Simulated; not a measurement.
# 1T-FeI2 monolayer in a perpendicular field, part 2 of 2

What dipole does a perpendicular field induce in the 1T-FeI2 monolayer? A positive field points along +c.

Plane-wave DFT, PBE-D3(BJ), built-in PAW (set soft_1); PAW set soft_1.

So far. Step 2 (Relaxation): The lattice constant a goes from 3.708 to 3.960 Å.

### 3. Single point, field 0

A sawtooth potential applies the field, turning back in the middle of the vacuum. With the dipole correction the typed value is the field outside the slab. The induced dipole is small, so the SCF threshold is tight.

The cell differs from the one that the last finished run ended in (c 37.371 → 21.264 Å).

input.yaml reads:

```yaml
crystal:
  lattice:
    - [3.9598992358, 0.0, 0.0]
    - [-1.9799496179, 3.4293733347, 0.0]
    - [0.0, 0.0, 21.2636454416]
  atoms:
    - { symbol: I, position: [0.6666666667, 0.3333333333, 0.4232576218], spin: 0.16 }
    - { symbol: Fe, position: [0.0, 0.0, 0.5], spin: 3.43 }
    - { symbol: I, position: [0.3333333333, 0.6666666667, 0.5767423782], spin: 0.16 }
magnetization:
  spin_polarized: true
kpoints:
  mp_grid: { grid: [18, 18, 1] }
  band_path:
    path: [[0, 0, 0], [0.5, 0, 0], [0.33333333, 0.33333333, 0], [0, 0, 0]]
    npoints: 16
hamiltonian:
  xc: pbe
  dispersion: d3bj
  pseudopotentials: { kind: paw, paw: { folder: soft_1 } }
scf:
  occupations: { method: fermi_dirac, width: 0.02585 }
  convergence: { dr2_threshold: 1.0e-10 }
efield:
  axis: 3
  dipole_correction: true
  ramp_position: 0.97
  ramp_width: 0.06
  amplitude: 0
output:
  dos: { projected: true, e_range: [-6, 5] }
  write_potential: true
  write_density: true
  volumetric_format: npy
  elf: true
```

On the command line:

```bash
$ dft run input.yaml --threads 4 --pin off --max-ram 6144MiB --backend cpu --events-out ev --progress --plain --runs-dir out
```

Numbers of over 12 decimals in the logs are rounded to 6 here.

The program printed:

```text
[...]
Crystal: 3 atoms, lattice volume = 288.760 Å³
Basis set: ecut = 420 eV, 5711 PW (Γ)
Bands: 33, of which v1, the nominal top of the filled ones, is band 25 counted from 1 (24 counted from 0)
Symmetry: 6 space group operations
k-points: 37 of 324 (time reversal used)
[...]
Starting moments: Σ|m| = 3.75 μB on 3 of 3 sites
[...]
SCF iter   1: F=—  HF=-19506.877181 eV  |F-HF|=—  |Δ(HF+E_count)|=         —  Δρ=1.28e-2 (↑1.28e-2 ↓7.72e-3)  dr2=4.05e-1  dr2_m=2.17e-1  M=4.000 μB ∫|m|=4.007 μB  β_m=1.00  ethr=7.66e-4  p=0.000 e·Å  D=2.53e-14 V/Å  ΔV_dip=-0.00 eV  dr2_dipole=2.63e-10  V_vac-E_F(+/−)=4.96/4.96 eV  ⟨swp⟩=1.9  Hψ=18481  notcnv=0
[...]
efield: sawtooth ramp at fractional position 0.9700 (set: `efield.ramp_position`, or a place that a band, a saddle search or an elastic batch's reference lends), width 0.0600; the density the first Hamiltonian is built on has a dipole p = 0.000 e·Å; the dipole correction subtracts the counter field D = 2.53e-14 V/Å, which shifts the + side's vacuum level by -0.00 eV against the − side's; the planar-averaged density in the ramp window peaks in size at 6.1e-6 e/Å³
[...]
SCF iter   2: F=—  HF=-19507.203988 eV  |F-HF|=—  |Δ(HF+E_count)|=   3.27e-1  Δρ=3.46e-3 (↑2.64e-3 ↓3.46e-3)  dr2=5.12e-2  dr2_m=1.54e-3  M=4.000 μB ∫|m|=4.021 μB  β_m=0.35  ethr=7.66e-4  p=-0.000 e·Å  D=-1.81e-6 V/Å  ΔV_dip=0.00 eV  dr2_dipole=4.61e-10  V_vac-E_F(+/−)=4.59/4.59 eV  ⟨swp⟩=3.8  Hψ=5501  notcnv=0  defer=39
density mixer auto → msr1: a metal under ldos (density of states about μ 1.11 of a free-electron gas's, 54 screened modes)
SCF iter   3: F=—  HF=-19507.464011 eV  |F-HF|=—  |Δ(HF+E_count)|=   2.60e-1  Δρ=3.50e-3 (↑3.50e-3 ↓2.30e-3)  dr2=3.66e-2  dr2_m=8.46e-3  M=4.000 μB ∫|m|=4.028 μB  β_m=0.55  ethr=1.02e-4  p=-0.000 e·Å  D=-6.71e-6 V/Å  ΔV_dip=0.00 eV  dr2_dipole=2.58e-9  V_vac-E_F(+/−)=4.55/4.55 eV  ⟨swp⟩=3.8  Hψ=5597  notcnv=0  defer=154
[...]
SCF iter  13: F=-19507.601705 eV  HF=-19507.601705 eV  |F-HF|=9.09e-11  |Δ(HF+E_count)|=  6.91e-11  Δρ=4.21e-8 (↑2.88e-8 ↓4.21e-8)  dr2=2.09e-11  dr2_m=5.24e-13  M=4.000 μB ∫|m|=4.024 μB  ethr=1.00e-12  p=0.000 e·Å  D=3.06e-7 V/Å  ΔV_dip=-0.00 eV  dr2_dipole=2.66e-12  V_vac-E_F(+/−)=4.87/4.87 eV  ⟨swp⟩=10.2  Hψ=9467  notcnv=0
[...]
SCF 1 converged in 13 iterations: F = -19507.601705 eV  dr2 = 2.09e-11
[...]
the search or the solves at the SCF's close seem to have found levels that the self-consistency loop had missed (the run counts 1). By its estimate they hold under 1e-12 electrons; where the run keeps them, the occupations were computed again with them
[...]
NSCF: frozen V_eff on 49 k-points
efield: sawtooth ramp at fractional position 0.9700 (kept from the solve that this one continues, or follows in the run), width 0.0600; the density the first Hamiltonian is built on has a dipole p = 0.000 e·Å; the dipole correction subtracts the counter field D = 3.06e-7 V/Å, which shifts the + side's vacuum level by -0.00 eV against the − side's; the planar-averaged density in the ramp window peaks in size at 7.2e-6 e/Å³
SCF converged after 13 iterations
Magnetization: 4.0000 μB (27.0000 up, 23.0000 down)
Absolute magnetization: 4.0249 μB (∫|ρ↑−ρ↓|, with the PAW one-centre terms)
[...]
Per-site moments (μB) at R_I (Å): [(0.162502, 1.158661), (3.429286, 1.158661), (0.162501, 1.158661)]
Free energy (F): -19507.601705 eV
[...]
Internal energy: -19507.596255 eV  (E = F + TS)
E sigma→0 (E₀):  -19507.598980 eV
Entropy (-TS):   -0.005450 eV (-1.817 meV/atom)
Fermi energy:    -0.701078 eV
Dipole field:    D = -0.000002 V/Å  (p = -0.000002 e·Å, saw-weighted, corrected)
Work function:   Φ+ = 4.8720 eV   Φ− = 4.8720 eV
Levels:          The Fermi level and band energies are counted from a zero that moves with the ramp; work functions are not
[...]
--- Band table (eV; the first three rows and the last of 74) ---
  k-point 0 ↑: bands = [... 21 lower, -3.6932, -2.9693, -1.8971, -1.8971, -1.0353, -1.0353, 2.4359, 3.3450, ... 4 higher]
  k-point 1 ↑: bands = [... 21 lower, -3.6995, -2.9325, -2.0389, -1.9282, -1.1749, -1.0541, 2.5578, 3.5217, ... 4 higher]
  k-point 2 ↑: bands = [... 21 lower, -3.7069, -2.8421, -2.3721, -2.0211, -1.5173, -1.1012, 2.8470, 3.8107, ... 4 higher]
  k-point 36 ↓: bands = [... 21 lower, -3.3027, -0.5561, -0.5561, -0.3801, 0.4312, 0.4312, 3.2244, 4.9850, ... 4 higher]
```

The job ended after 52 s (4 threads of Intel Xeon Platinum 8175M at 2.50GHz (Skylake/Cascade Lake), shared host; peak memory 1.1 GiB).

Reading the cycles: dr2 is the Hartree energy of the density residual (eV), the measure of convergence; HF is the Harris–Foulkes estimate of the energy, which meets the free energy F at convergence.

This step gave:

- energy at zero smearing: -19507.5990 eV
- site moments: 0.1625, 3.429, 0.1625 μB
- work function, upper face: 4.872 eV
- dipole along the normal: -2.43e-6 e·Å

Running mean over a fixed 2.5 Å (it still follows the layers) of the planar mean; the ramp of the sawtooth is left out. Table of electron's electrostatic potential energy less the Fermi level by z:

z (Å), electron's electrostatic potential energy less the Fermi level (eV) and a bar from the least value:
```
      3.0       4.87 ##############################
      3.5       4.87 ##############################
      4.0       4.87 ##############################
      4.5       4.87 ##############################
      5.0       4.87 ##############################
      5.5       4.86 ##############################
      6.0       4.83 ##############################
      6.5       4.67 #############################
      7.0       3.96 ###########################
      7.5       2.07 ######################
      8.0      -0.13 ################
      8.5      -2.24 ##########
      9.0      -3.93 #####
      9.5      -5.56 #
     10.0      -5.77 
     10.5      -5.47 #
     11.0      -5.56 #
     11.5      -5.86 
     12.0      -4.89 ###
     12.5      -3.12 ########
     13.0      -1.30 #############
     13.5       0.92 ###################
     14.0       3.06 #########################
     14.5       4.44 #############################
     15.0       4.77 ##############################
     15.5       4.85 ##############################
     16.0       4.87 ##############################
     16.5       4.87 ##############################
     17.0       4.87 ##############################
     17.5       4.87 ##############################
     18.0       4.87 ##############################
```

The density of states has structure finer than the step of the table below, so its rows give means over 0.2 eV, whole bins alone (the curve runs from -6 to 1.99 eV). Peaks (eV: height): total -4.59: 8.16, -4.04: 9.11, -2.99: 10.7, -2.75: 8.03, -2.44: 8.44, 0.15: 10.3, 0.51: 8.00; up -4.59: 6.99, -4.04: 8.34, -3.99: 5.71, -3.93: 6.46, -2.99: 9.24, -2.75: 5.20, -0.87: 5.00; down -4.40: 4.44, -2.53: 5.44, -0.24: 4.25, 0.15: 10.3, 0.51: 8.00, 1.06: 4.86, 1.31: 6.79.

The density of states by energy, zero at the Fermi level; means over each step; values in states/eV a cell:

```csv
energy (eV),total,up,down
-5.8,0,0,0
-5.6,0.281,0.281,0
-5.4,0.794,0.794,0
-5.2,1.84,1.39,0.453
-5.0,2.11,1.29,0.824
-4.8,2.62,1.28,1.34
-4.6,4.70,3.47,1.22
-4.4,3.40,1.07,2.33
-4.2,3.59,1.77,1.82
-4.0,6.32,5.61,0.719
-3.8,2.15,1.56,0.589
-3.6,1.59,1.01,0.577
-3.4,2.61,1.68,0.936
-3.2,5.93,3.68,2.24
-3.0,7.17,5.41,1.76
-2.8,5.38,2.89,2.50
-2.6,5.59,2.16,3.43
-2.4,6.61,2.73,3.88
-2.2,4.14,2.19,1.94
-2.0,3.18,1.37,1.81
-1.8,1.56,0.761,0.799
-1.6,0.796,0.410,0.386
-1.4,1.28,0.986,0.289
-1.2,2.84,2.61,0.227
-1.0,2.57,2.51,0.0605
-0.8,2.30,2.30,0
-0.6,1.68,1.68,0
-0.4,1.57,0.572,0.993
-0.2,2.92,0,2.92
0.0,2.63,0,2.63
0.2,2.68,0,2.68
0.4,4.03,0,4.03
0.6,0.780,0,0.780
0.8,0,0,0
1.0,2.82,0,2.82
1.2,3.16,0,3.16
1.4,4.05,0,4.05
1.6,0.0889,0,0.0889
1.8,0,0,0
```

Projected DOS per atom over height of the atomic layer and energy from the Fermi level. Layers: I Fe I from below.

Ten even steps from '0' (0.00 states/eV) to '9' (3.40 states/eV), each cell a mean:
```
000
151
161
000
080
090
040
212
222
101
202
424
565
494
363
121
393
323
323
212
000
000
```
Columns: height of the atomic layer (Å) from 9 to 12.3; rows upwards: energy from the Fermi level (eV) from -5.96 to 1.96.

Projected DOS per atom, spin up over height of the atomic layer and energy from the Fermi level. Layers: I Fe I from below.

Values in states/eV, 22 rows by 3 columns, each cell a mean:
```
0.00 0.00 0.00
0.00 0.00 0.00
0.00 0.00 0.00
0.00 0.00 0.00
0.00 0.00 0.00
0.00 0.00 0.00
0.17 0.09 0.17
0.76 0.53 0.76
0.90 0.76 0.90
0.32 0.20 0.32
0.32 0.15 0.32
0.72 0.56 0.72
0.60 1.36 0.60
0.51 3.13 0.51
0.44 1.96 0.44
0.24 0.65 0.24
0.89 3.14 0.89
0.34 0.64 0.34
0.90 0.55 0.90
0.45 0.41 0.45
0.22 0.20 0.22
0.00 0.00 0.00
```
Columns: height of the atomic layer (Å) from 9 to 12.3; rows upwards: energy from the Fermi level (eV) from -5.96 to 1.96.

Projected DOS per atom, spin down over height of the atomic layer and energy from the Fermi level. Layers: I Fe I from below.

Ten even steps from '_' (0.00 states/eV) to '@' (3.16 states/eV), each cell a mean:
```
______
..++..
..**..
______
__%%__
__@@__
__==__
______
______
______
..__..
::__::
==::==
::__::
::__::
______
..__..
::__::
..__..
______
______
______
```
Columns: height of the atomic layer (Å) from 9 to 12.3; rows upwards: energy from the Fermi level (eV) from -5.96 to 1.96.

Deep bands are left out, so band numbers here count from the lowest band kept and differ from the log's. The electronic bands at the labelled points (eV, zero at the Fermi level; # counts the bands kept):

```csv
point,up #8,up #9,up #10,up #11,down #7,down #8,down #9,down #10
Γ,-1.20,-1.20,-0.33,-0.33,-0.32,-0.32,0.23,1.54
halfway,-2.24,-1.77,-1.32,-0.53,-0.31,0.10,0.50,1.06
M,-2.76,-2.56,-0.91,-0.61,-0.42,0.17,0.45,1.32
halfway,-2.66,-2.46,-1.11,-0.95,-0.09,0.17,0.40,1.06
K,-2.51,-2.51,-1.19,-1.19,0.14,0.14,0.32,1.13
halfway,-2.47,-1.94,-1.12,-0.93,-0.11,0.06,0.51,1.02
Γ,-1.20,-1.20,-0.33,-0.33,-0.32,-0.32,0.23,1.54
```

Spin density in the ca plane at fractional y = 0.000, with atoms of Fe within 0.2 Å of it.

Values in e/Å³, 6 rows by 16 columns, each cell a mean:
```
0.0 0.0 0.0 0.0 0.0 0.0 0.0 0.0 1.2 1.2 0.0 0.0 0.0 0.0 0.0 0.0
0.0 0.0 0.0 0.0 0.0 0.0 0.0 0.0 0.1 0.1 0.0 0.0 0.0 0.0 0.0 0.0
0.0 0.0 0.0 0.0 0.0 0.0 0.0 0.0 0.0 0.0 0.0 0.0 0.0 0.0 0.0 0.0
0.0 0.0 0.0 0.0 0.0 0.0 0.0 0.0 0.0 0.0 0.0 0.0 0.0 0.0 0.0 0.0
0.0 0.0 0.0 0.0 0.0 0.0 0.0 0.0 0.1 0.1 0.0 0.0 0.0 0.0 0.0 0.0
0.0 0.0 0.0 0.0 0.0 0.0 0.0 0.0 1.9 1.9 0.0 0.0 0.0 0.0 0.0 0.0
```
Columns run along c (16.0 Å, from fractional 0.09 to 0.84 of the cell), rows up along a (4.0 Å). Atoms in or near the plane, at fractional coordinates: Fe at (0.50, 0.00).

Electrostatic potential energy in the ca plane at fractional y = 0.000, with atoms of Fe within 0.2 Å of it. With pseudopotentials it is smooth inside the atoms' cores, unlike the true potential.

Values in eV, 6 rows by 16 columns, each cell a mean:
```
  4   4   4   4   4   4   4   1 -22 -22   1   4   4   4   4   4
  4   4   4   4   4   4   2   0  -4  -4   0   2   4   4   4   4
  4   4   4   4   4   4   0  -4   1   1  -4   0   4   4   4   4
  4   4   4   4   4   4   1  -3   1   1  -3   1   4   4   4   4
  4   4   4   4   4   4   3   1 -10 -10   1   3   4   4   4   4
  4   4   4   4   4   4   4   1 -24 -24   1   4   4   4   4   4
```
Columns run along c (16.0 Å, from fractional 0.09 to 0.84 of the cell; values clipped at the 3rd and 97th percentile), rows up along a (4.0 Å). Atoms in or near the plane, at fractional coordinates: Fe at (0.50, 0.00).

Valence density in the ca plane at fractional y = 0.000, with atoms of Fe within 0.2 Å of it. It is the smooth field of the valence electrons, not physical close to the nuclei.

Ten steps, logarithmic in the rise over the least value, from '0' (0 e/Å³) to '9' (26 e/Å³), each cell a mean:
```
00000000000000000000012798510000000000000000
00000000000000000000011344210000000000000000
00000000000000000001111111111100000000000000
00000000000000000011111000111110000000000000
00000000000000000011211000111211000000000000
00000000000000000011111000111111000000000000
00000000000000000011111100111110000000000000
00000000000000000000111122111000000000000000
00000000000000000000012576310000000000000000
00000000000000000000013899510000000000000000
```
Columns run along c (16.0 Å, from fractional 0.09 to 0.84 of the cell), rows up along a (4.0 Å). Atoms in or near the plane, at fractional coordinates: Fe at (0.50, 0.00).

The work function of the upper face is 4.87 eV.

### 4. Single point, field 0.1 V/Å

Changes to input.yaml since step 3:

```diff
@@ -26,7 +26,6 @@
   dipole_correction: true
-  ramp_position: 0.97
-  ramp_width: 0.06
-  amplitude: 0
+  ramp_position: 0.9572
+  ramp_width: 0.0856
+  amplitude: 0.1
 output:
-  dos: { projected: true, e_range: [-6, 5] }
   write_potential: true
@@ -34,2 +33 @@
   volumetric_format: npy
-  elf: true
```

The program printed:

```text
[...]
Crystal: 3 atoms, lattice volume = 288.760 Å³
Basis set: ecut = 420 eV, 5711 PW (Γ)
Bands: 33, of which v1, the nominal top of the filled ones, is band 25 counted from 1 (24 counted from 0)
Symmetry: 6 space group operations
k-points: 37 of 324 (time reversal used)
[...]
Starting moments: Σ|m| = 3.75 μB on 3 of 3 sites
[...]
k-point 1 ↑: bands = [... 21 lower, -3.7000, -2.9329, -2.0395, -1.9288, -1.1752, -1.0544, 2.5465, 3.5156, ... 4 higher]
  k-point 2 ↑: bands = [... 21 lower, -3.7074, -2.8425, -2.3728, -2.0217, -1.5176, -1.1015, 2.8314, 3.7120, ... 4 higher]
  k-point 36 ↓: bands = [... 21 lower, -3.2894, -0.5571, -0.5560, -0.3806, 0.4302, 0.4313, 3.2235, 4.9703, ... 4 higher]
[key lines of the parts left out:]
SCF converged after 14 iterations
Magnetization: 4.0000 μB (27.0000 up, 23.0000 down)
Free energy (F): -19507.603755 eV
Fermi energy:    -0.701542 eV
Dipole field:    D = 0.025700 V/Å  (p = 0.041011 e·Å, saw-weighted, corrected)
```

Wall time 55 s (4 threads); peak memory 1.1 GiB; 3.4 min of CPU time.

The dipole is 0.0410 e·Å.

### 5. Single point, field -0.1 V/Å

Changes to input.yaml since step 4:

```diff
@@ -28,3 +28,3 @@
   ramp_width: 0.0856
-  amplitude: 0.1
+  amplitude: -0.1
 output:
```

The program printed:

```text
[...]
Crystal: 3 atoms, lattice volume = 288.760 Å³
Basis set: ecut = 420 eV, 5711 PW (Γ)
Bands: 33, of which v1, the nominal top of the filled ones, is band 25 counted from 1 (24 counted from 0)
Symmetry: 6 space group operations
k-points: 37 of 324 (time reversal used)
[...]
Starting moments: Σ|m| = 3.75 μB on 3 of 3 sites
[...]
k-point 1 ↑: bands = [... 21 lower, -3.7000, -2.9329, -2.0395, -1.9288, -1.1752, -1.0544, 2.5465, 3.5156, ... 4 higher]
  k-point 2 ↑: bands = [... 21 lower, -3.7074, -2.8425, -2.3728, -2.0217, -1.5176, -1.1015, 2.8314, 3.7120, ... 4 higher]
  k-point 36 ↓: bands = [... 21 lower, -3.2894, -0.5571, -0.5560, -0.3806, 0.4302, 0.4313, 3.2235, 4.9703, ... 4 higher]
[key lines of the parts left out:]
SCF converged after 14 iterations
Magnetization: 4.0000 μB (27.0000 up, 23.0000 down)
Free energy (F): -19507.603755 eV
Fermi energy:    -0.701542 eV
Dipole field:    D = -0.025700 V/Å  (p = -0.041011 e·Å, saw-weighted, corrected)
```

Elapsed: 53 s, on 4 threads; peak memory 1.1 GiB.

The dipole is -0.0410 e·Å.

### 6. Response, atoms held

This step: plane-wave DFT, PBE-D3(BJ), built-in PAW (set soft_1); response to a field along the normal, atoms held; PAW set soft_1.

The dipoles give the slope, and the difference of two potentials shows where the field is screened.

This step gave:

- equivalent conductor thickness p/(ε₀AE): 5.465 Å
- distance between the outer atoms: 3.264 Å

Table of dipole of the cell by applied field:

```csv
applied field (V/Å),dipole of the cell (e·Å)
-0.1000,-0.0410
0.0000,-2.4e-6
0.1000,0.0410
```

The total moment stays at 4 μB for applied field from -0.1 to 0.1 V/Å.

Local field over the applied field, running mean. From the potentials at -0.1 and 0.1 V/Å; running mean over 2.5 Å. Table of local field over applied field by z:

```csv
z (Å),local field over applied field
4.13,0.999
4.58,0.998
5.02,0.994
5.46,0.985
5.91,0.963
6.35,0.915
6.79,0.825
7.24,0.694
7.68,0.543
8.12,0.386
8.56,0.244
9.01,0.146
9.45,0.104
9.89,0.0956
10.34,0.0920
10.93,0.0920
11.37,0.0956
11.81,0.104
12.26,0.146
12.70,0.244
13.14,0.386
13.59,0.543
14.03,0.694
14.47,0.825
14.91,0.915
15.36,0.963
15.80,0.985
16.24,0.994
16.69,0.998
17.13,0.999
```

Electrons, planar mean, per unit field. Induced electron density against z:

```csv
z (Å),induced electron density (e/Å³ per V/Å)
4.5,7.3e-6
5.0,2.3e-5
5.5,7.3e-5
6.0,2.1e-4
6.5,5.7e-4
7.0,0.00143
7.5,0.00284
8.0,0.00326
8.5,0.00143
9.0,9.1e-4
9.5,-7.4e-5
10.0,-0.00114
10.5,-3.8e-4
11.0,9.9e-4
11.5,6.5e-4
12.0,-3.0e-4
12.5,-0.00118
13.0,-0.00227
13.5,-0.00338
14.0,-0.00213
14.5,-9.4e-4
15.0,-3.6e-4
15.5,-1.3e-4
16.0,-4.3e-5
16.5,-1.3e-5
17.0,-4.1e-6
```

By hand: between -0.1 and 0.1 V/Å the dipole changes by 0.08202 e·Å, a slope of 0.4101 e·Å²/V. A perfect conductor of thickness t has p = ε₀AEt, so t = 180.95 × 0.4101 / 13.580 = 5.46 Å (e/ε₀ = 180.95 V·Å, A in Å²).

The induced dipole is that of a conductor 5.46 Å thick.

### 7. What came out

```json
{
 "gap without field": "none",
 "work function, upper face": "4.87 eV",
 "equivalent conductor thickness, atoms held": "5.46 Å"
}
```

In words: The induced dipole equals that of a perfect conductor 5.46 Å thick, while the outer atoms lie 3.26 Å apart. There is no gap over 0.03 eV, with or without the field. For an open d or f shell that can be the fault of a semilocal functional without a Hubbard term. The magnetic order is the one reached from the typed start; other orders were not compared. Spin-orbit coupling is left out, which matters for the bands of elements this heavy.

[Logs are printed without paths, hosts, clocks, repeated set-up lines and the standing remarks that a program may print on its own settings, such as how far it seeks lower states.]

[Hosts, paths, dates, database ids (printed as entryN), source tags and the programs' standing remarks are cut or masked in the printed files.]

[Maps of the electrostatic potential energy from the program leave out the sawtooth potential of an applied field or a dipole correction, so their vacuum need not be flat; planar profiles and work functions include it.]

[The density of states shown here was stored with 400 of the rows of the run's finer table, so its peaks can read low, often by over a quarter, or be missed, and its means over a window can be off by a tenth or more.]
